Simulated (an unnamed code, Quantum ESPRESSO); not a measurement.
# Ba3Si (Pm-3m): faulty phonon inputs

Aim: a sound run on Ba3Si (Pm-3m), then inputs with one fault each.

Method: DFT PBE, scalar-relativistic, plane waves, PseudoDojo norm-conserving pseudopotentials, in Quantum ESPRESSO 7.5.

The structure was built from a prototype and need not be the compound's stable phase.

### Step 1. Starting point

It takes space group Pm-3m (No. 221, cubic). The conventional cell has a = 5.383 Å, b = 5.383 Å, c = 5.383 Å, α = 90.00°, β = 90.00°, γ = 90.00°. Si has 12 Ba at 3.81 Å nearest. Nearest to Ba lie 8 Ba at 3.81 Å and 4 Si at 3.81 Å. Farther neighbours are not listed.

### Step 2. Ground state

The response is built on this ground state, so it is converged far tighter than an energy would need. Occupations are smeared.

scf.in

```
 &control
    calculation='scf',
    prefix='x',
    outdir='./tmp',
    pseudo_dir='./pseudo',
    tprnfor=.true.,
    tstress=.true.,
 /
 &system
    ibrav=1,
    celldm(1)=10.17262922,
    nat=4,
    ntyp=2,
    ecutwfc=57.0,
    occupations='smearing',
    smearing='mv',
    degauss=0.02,
 /
 &electrons
    conv_thr=1.0d-12,
    mixing_beta=0.7,
    electron_maxstep=100,
 /
ATOMIC_SPECIES
 Si     28.0850  Si.upf
 Ba    137.3270  Ba.upf
ATOMIC_POSITIONS crystal
 Si     0.000000000   0.000000000   0.000000000
 Ba     0.000000000   0.500000000   0.500000000
 Ba     0.500000000   0.000000000   0.500000000
 Ba     0.500000000   0.500000000   0.000000000
K_POINTS automatic
 6 6 6 0 0 0
```

The run is started by

```sh
$ OMP_NUM_THREADS=1 mpirun -n 4 pw.x -nk 4 -in scf.in > scf.out
```

The log of the run:

```text
[banners, grids, parts of the stress and lines that vanish by symmetry left out]
Program PWSCF v.7.5
     bravais-lattice index     =            1
     lattice parameter (alat)  =      10.1726  a.u.
[...]
kinetic-energy cutoff     =      57.0000  Ry
     charge density cutoff     =     228.0000  Ry
     scf convergence threshold =      1.0E-12
[...]
Exchange-correlation= PBE
                           (   1   4   3   4   0   0   0)
[...]
48 Sym. Ops., with inversion, found
[...]
number of k points=    20  Marzari-Vanderbilt smearing, width (Ry)=  0.0200
[...]
c_bands:  1 eigenvalues not converged
[...]
c_bands:  1 eigenvalues not converged
[...]
c_bands:  1 eigenvalues not converged
[...]
End of self-consistent calculation
[...]
the Fermi energy is     8.3357 ev
!    total energy              =    -176.46155353 Ry
[...]
convergence has been achieved in  15 iterations
[...]
atom    1 type  1   force =     0.00000000    0.00000000    0.00000000
     atom    2 type  2   force =     0.00000000    0.00000000    0.00000000
     atom    3 type  2   force =     0.00000000    0.00000000    0.00000000
     atom    4 type  2   force =     0.00000000    0.00000000    0.00000000
     Total force =     0.000000     Total SCF correction =     0.000000
[...]
total   stress  (Ry/bohr**3)                   (kbar)     P=        0.00
[...]
XML data file, charge density, pseudopotentials, collected wavefunctions

   JOB DONE.
```

Elapsed: 22 s, on 4 MPI ranks of Intel Xeon 6975P-C (Granite Rapids), shared host; 86 s of CPU time.

This step gave:

```yaml
volume_per_atom: 39.00 Å³
pressure: 0 GPa
gap_on_the_k_mesh: 0 eV
```

The cell stands at 0 GPa, close enough for phonons.

### Step 3. Linear response at Γ

At q = 0 one unit cell holds all displacements; symmetry groups them into irreducible representations that are solved one by one. With smeared occupations no response to a homogeneous field can be asked.

ph.in

```
phonons
 &inputph
    prefix='x',
    outdir='./tmp',
    fildyn='g.dyn',
    tr2_ph=1.0d-18,
    alpha_mix(1)=0.4,
    nmix_ph=8,
 /
0.000000000000 0.000000000000 0.000000000000
```

The run is started by

```sh
$ OMP_NUM_THREADS=1 mpirun -n 4 ph.x -nk 4 -in ph.in > ph.out
```

The log of the run:

```text
[banners, grids, parts of the stress and lines that vanish by symmetry left out]
[banner, memory and clock lines left out]
Program PHONON v.7.5

     ./tmp/x.save/

     IMPORTANT: XC functional enforced from input :
     Exchange-correlation= PBE
                           (   1   4   3   4   0   0   0)
     Any further DFT definition will be discarded
     Please, verify this is what you really want

     G-vector sticks info

     Reading collected, re-writing distributed wavefunctions in ./tmp/

     Number and degeneracy of irreps per q-point
       N         xq(1)         xq(2)         xq(3)   N irreps
       1   0.000000000   0.000000000   0.000000000       4
        3   3   3   3

     Calculation of q =    0.0000000   0.0000000   0.0000000

Possibly too few bands at point    1   0.00000   0.00000   0.00000

Possibly too few bands at point    2   0.00000   0.00000   0.16667

     phonons

     bravais-lattice index     =            1
     lattice parameter (alat)  =      10.1726  a.u.
     unit-cell volume          =    1052.6879 (a.u.)^3
     number of atoms/cell      =            4
     number of atomic types    =            2
     kinetic-energy cut-off    =      57.0000  Ry
     charge density cut-off    =     228.0000  Ry
     convergence threshold     =      1.0E-18
     beta                      =       0.4000
     number of iterations used =            8
     Exchange-correlation= PBE
                           (   1   4   3   4   0   0   0)

     celldm(1)=   10.17263  celldm(2)=    0.00000  celldm(3)=    0.00000
     celldm(4)=    0.00000  celldm(5)=    0.00000  celldm(6)=    0.00000

     crystal axes: (cart. coord. in units of alat)
               a(1) = (  1.0000  0.0000  0.0000 )
               a(2) = (  0.0000  1.0000  0.0000 )
               a(3) = (  0.0000  0.0000  1.0000 )

     reciprocal axes: (cart. coord. in units 2 pi/alat)
               b(1) = (  1.0000  0.0000  0.0000 )
               b(2) = (  0.0000  1.0000  0.0000 )
               b(3) = (  0.0000  0.0000  1.0000 )

     Atoms inside the unit cell:

     Cartesian axes

     site n.  atom      mass           positions (alat units)
        1  Si     28.0850   tau(    1) = (    0.00000    0.00000    0.00000  )
        2  Ba    137.3270   tau(    2) = (    0.00000    0.50000    0.50000  )
        3  Ba    137.3270   tau(    3) = (    0.50000    0.00000    0.50000  )
        4  Ba    137.3270   tau(    4) = (    0.50000    0.50000    0.00000  )

     Computing dynamical matrix for
                    q = (   0.0000000   0.0000000   0.0000000 )

     49 Sym.Ops. (with q -> -q+G )

     G cutoff =  597.6426  (  61349 G-vectors)     FFT grid: ( 50, 50, 50)

     number of k points=    20  Marzari-Vanderbilt smearing, width (Ry)=  0.0200
                       cart. coord. in units 2pi/alat
        k(    1) = (   0.0000000   0.0000000   0.0000000), wk =   0.0092593
        k(    2) = (   0.0000000   0.0000000   0.1666667), wk =   0.0555556
        k(    3) = (   0.0000000   0.0000000   0.3333333), wk =   0.0555556
        [... further k-points left out ...]

     PseudoPot. # 1 for Si read from file:
     ./pseudo/Si.upf
     Pseudo is Norm-conserving + core correction, Zval =  4.0
     Using radial grid of 1510 points,  6 beta functions with:
                l(1) =   0
                l(2) =   0
                l(3) =   1
                l(4) =   1
                l(5) =   2
                l(6) =   2

     PseudoPot. # 2 for Ba read from file:
     ./pseudo/Ba.upf
     Pseudo is Norm-conserving + core correction, Zval = 10.0
     Using radial grid of 1950 points,  8 beta functions with:
                l(1) =   0
                l(2) =   0
                l(3) =   1
                l(4) =   1
                l(5) =   2
                l(6) =   2
                l(7) =   3
                l(8) =   3

     Mode symmetry, O_h (m-3m)  point group:

     Atomic displacements:
     There are    4 irreducible representations

     Representation     1      3 modes -  To be done

     Representation     2      3 modes -  To be done

     Representation     3      3 modes -  To be done

     Representation     4      3 modes -  To be done

     Alpha used in Ewald sum =   2.1000

     Representation #   1 modes #   1   2   3

     Self-consistent Calculation
      iter #   1   av.it.:   6.5
      thresh= 1.000E-02 alpha_mix =  0.400 |ddv_scf|^2 =  5.656E-07
      iter #   2   av.it.:  13.9
      thresh= 7.520E-05 alpha_mix =  0.400 |ddv_scf|^2 =  3.522E-08
      iter #   3   av.it.:  13.9
      thresh= 1.877E-05 alpha_mix =  0.400 |ddv_scf|^2 =  4.930E-10
      iter #   4   av.it.:  14.7
      thresh= 2.220E-06 alpha_mix =  0.400 |ddv_scf|^2 =  3.306E-11
      iter #   5   av.it.:  14.7
      thresh= 5.750E-07 alpha_mix =  0.400 |ddv_scf|^2 =  9.175E-13
      iter #   6   av.it.:  14.3
      thresh= 9.579E-08 alpha_mix =  0.400 |ddv_scf|^2 =  1.240E-13
      iter #   7   av.it.:  15.0
      thresh= 3.521E-08 alpha_mix =  0.400 |ddv_scf|^2 =  2.797E-15
      iter #   8   av.it.:  15.1
      thresh= 5.288E-09 alpha_mix =  0.400 |ddv_scf|^2 =  2.085E-17
      iter #   9   av.it.:  15.0
      thresh= 4.567E-10 alpha_mix =  0.400 |ddv_scf|^2 =  4.986E-18
      iter #  10   av.it.:  15.1
      thresh= 2.233E-10 alpha_mix =  0.400 |ddv_scf|^2 =  9.810E-20

     End of self-consistent calculation

     Convergence has been achieved

     Representation #   2 modes #   4   5   6

     Self-consistent Calculation
      iter #   1   av.it.:   5.8
      thresh= 1.000E-02 alpha_mix =  0.400 |ddv_scf|^2 =  1.675E-07
      iter #   2   av.it.:  13.8
      thresh= 4.092E-05 alpha_mix =  0.400 |ddv_scf|^2 =  9.693E-09
      iter #   3   av.it.:  13.8
      thresh= 9.845E-06 alpha_mix =  0.400 |ddv_scf|^2 =  5.927E-10
      iter #   4   av.it.:  13.7
      thresh= 2.434E-06 alpha_mix =  0.400 |ddv_scf|^2 =  5.732E-11
[...]
End of self-consistent calculation

     Convergence has been achieved

     Representation #   3 modes #   7   8   9

     Self-consistent Calculation
[...]
End of self-consistent calculation

     Convergence has been achieved

     Representation #   4 modes #  10  11  12

     Self-consistent Calculation
[...]
iter #   3   av.it.:  14.0
      thresh= 6.113E-06 alpha_mix =  0.400 |ddv_scf|^2 =  1.834E-10
      iter #   4   av.it.:  14.7
      thresh= 1.354E-06 alpha_mix =  0.400 |ddv_scf|^2 =  1.877E-12
      iter #   5   av.it.:  13.9
      thresh= 1.370E-07 alpha_mix =  0.400 |ddv_scf|^2 =  1.384E-13
      iter #   6   av.it.:  14.5
      thresh= 3.720E-08 alpha_mix =  0.400 |ddv_scf|^2 =  2.701E-15
      iter #   7   av.it.:  14.9
      thresh= 5.197E-09 alpha_mix =  0.400 |ddv_scf|^2 =  1.438E-17
      iter #   8   av.it.:  14.7
      thresh= 3.793E-10 alpha_mix =  0.400 |ddv_scf|^2 =  3.678E-18
      iter #   9   av.it.:  15.1
      thresh= 1.918E-10 alpha_mix =  0.400 |ddv_scf|^2 =  4.664E-20

     End of self-consistent calculation

     Convergence has been achieved

     Number of q in the star =    1
     List of q in the star:
          1   0.000000000   0.000000000   0.000000000

     Diagonalizing the dynamical matrix

     q = (    0.000000000   0.000000000   0.000000000 )

 **************************************************************************
     freq (    1) =      -0.578131 [THz] =     -19.284371 [cm-1]
     freq (    2) =      -0.578131 [THz] =     -19.284371 [cm-1]
     freq (    3) =      -0.578131 [THz] =     -19.284371 [cm-1]
     freq (    4) =      -0.468547 [THz] =     -15.629035 [cm-1]
     freq (    5) =      -0.468547 [THz] =     -15.629035 [cm-1]
     freq (    6) =      -0.468547 [THz] =     -15.629035 [cm-1]
     freq (    7) =      -0.012699 [THz] =      -0.423579 [cm-1]
     freq (    8) =      -0.012699 [THz] =      -0.423579 [cm-1]
     freq (    9) =      -0.012699 [THz] =      -0.423579 [cm-1]
     freq (   10) =       2.818230 [THz] =      94.006034 [cm-1]
     freq (   11) =       2.818230 [THz] =      94.006034 [cm-1]
     freq (   12) =       2.818230 [THz] =      94.006034 [cm-1]
 **************************************************************************

     Mode symmetry, O_h (m-3m)  point group:

     freq (   1-   3) =        -19.3  [cm-1]   --> T_1u G_15  G_4- I
     freq (   4-   6) =        -15.6  [cm-1]   --> T_2u G_25  G_5-
     freq (   7-   9) =         -0.4  [cm-1]   --> T_1u G_15  G_4- I
     freq (  10-  12) =         94.0  [cm-1]   --> T_1u G_15  G_4- I
```

Wall time 6 min (4 MPI ranks).

This step gave:

```yaml
largest_acoustic_frequency_at_the_zone_centre_before_the_sum_rule: -0.42 cm⁻¹
highest_optical_zone_centre_mode_no_lo_to_term: 94.01 cm⁻¹
lowest_optical_zone_centre_mode: -19.28 cm⁻¹
```

The acoustic modes at Γ come out as far as 0.4 cm⁻¹ from zero, where they should vanish, a small numerical error. The lowest optical mode is imaginary, 19i cm⁻¹, an instability at this level and on this k mesh.

### Step 4. Self-consistent run for the response: a cutoff far too low

A fault is put into the input on purpose.

Edit scf.in of step 2 so:

```diff
@@ -13,3 +13,3 @@
     ntyp=2,
-    ecutwfc=57.0,
+    ecutwfc=6.0,
     occupations='smearing',
@@ -19,5 +19,5 @@
  &electrons
-    conv_thr=1.0d-12,
+    conv_thr=1.0d-10,
     mixing_beta=0.7,
-    electron_maxstep=100,
+    electron_maxstep=60,
  /
```

The run is started by

```sh
$ OMP_NUM_THREADS=1 mpirun -n 4 pw.x -nk 4 -in scf.in > scf.out
```

The log of the run:

```text
[banners, grids, parts of the stress and lines that vanish by symmetry left out]
[banner, memory and clock lines left out]
Program PWSCF v.7.5

[...]
kinetic-energy cutoff     =       6.0000  Ry
     charge density cutoff     =      24.0000  Ry
     scf convergence threshold =      1.0E-10
[...]
Exchange-correlation= PBE
                           (   1   4   3   4   0   0   0)
[...]
48 Sym. Ops., with inversion, found
[...]
number of k points=    20  Marzari-Vanderbilt smearing, width (Ry)=  0.0200
[...]
c_bands:  1 eigenvalues not converged
[...]
End of self-consistent calculation
[...]
the Fermi energy is     8.5974 ev
!    total energy              =    -172.37201186 Ry
[...]
convergence has been achieved in  14 iterations
[...]
atom    1 type  1   force =     0.00000000    0.00000000    0.00000000
     atom    2 type  2   force =     0.00000000    0.00000000    0.00000000
     atom    3 type  2   force =     0.00000000    0.00000000    0.00000000
     atom    4 type  2   force =     0.00000000    0.00000000    0.00000000
     Total force =     0.000000     Total SCF correction =     0.000000
[...]
total   stress  (Ry/bohr**3)                   (kbar)     P=     -361.14
[...]
XML data file, charge density, pseudopotentials, collected wavefunctions
```

It took 1.2 s on 4 MPI ranks.

The program raised no error, yet the settings are not those of a careful run.

The fault: a cutoff far too low; the pressure is -36.11 GPa against 0 GPa in the sound run.

The basis can't describe the potentials; the cutoff belongs at or above the value recommended for the files.

(Continued in part 2 of 2.)

[Host names and launcher messages were left out of these logs when they were recorded.]

[Logs are printed without paths, hosts, clocks, repeated set-up lines and the standing remarks that a program may print on its own settings, such as how far it seeks lower states.]

[Hosts, paths, dates, database ids (printed as entryN), source tags and the programs' standing remarks are cut or masked in the printed files.]
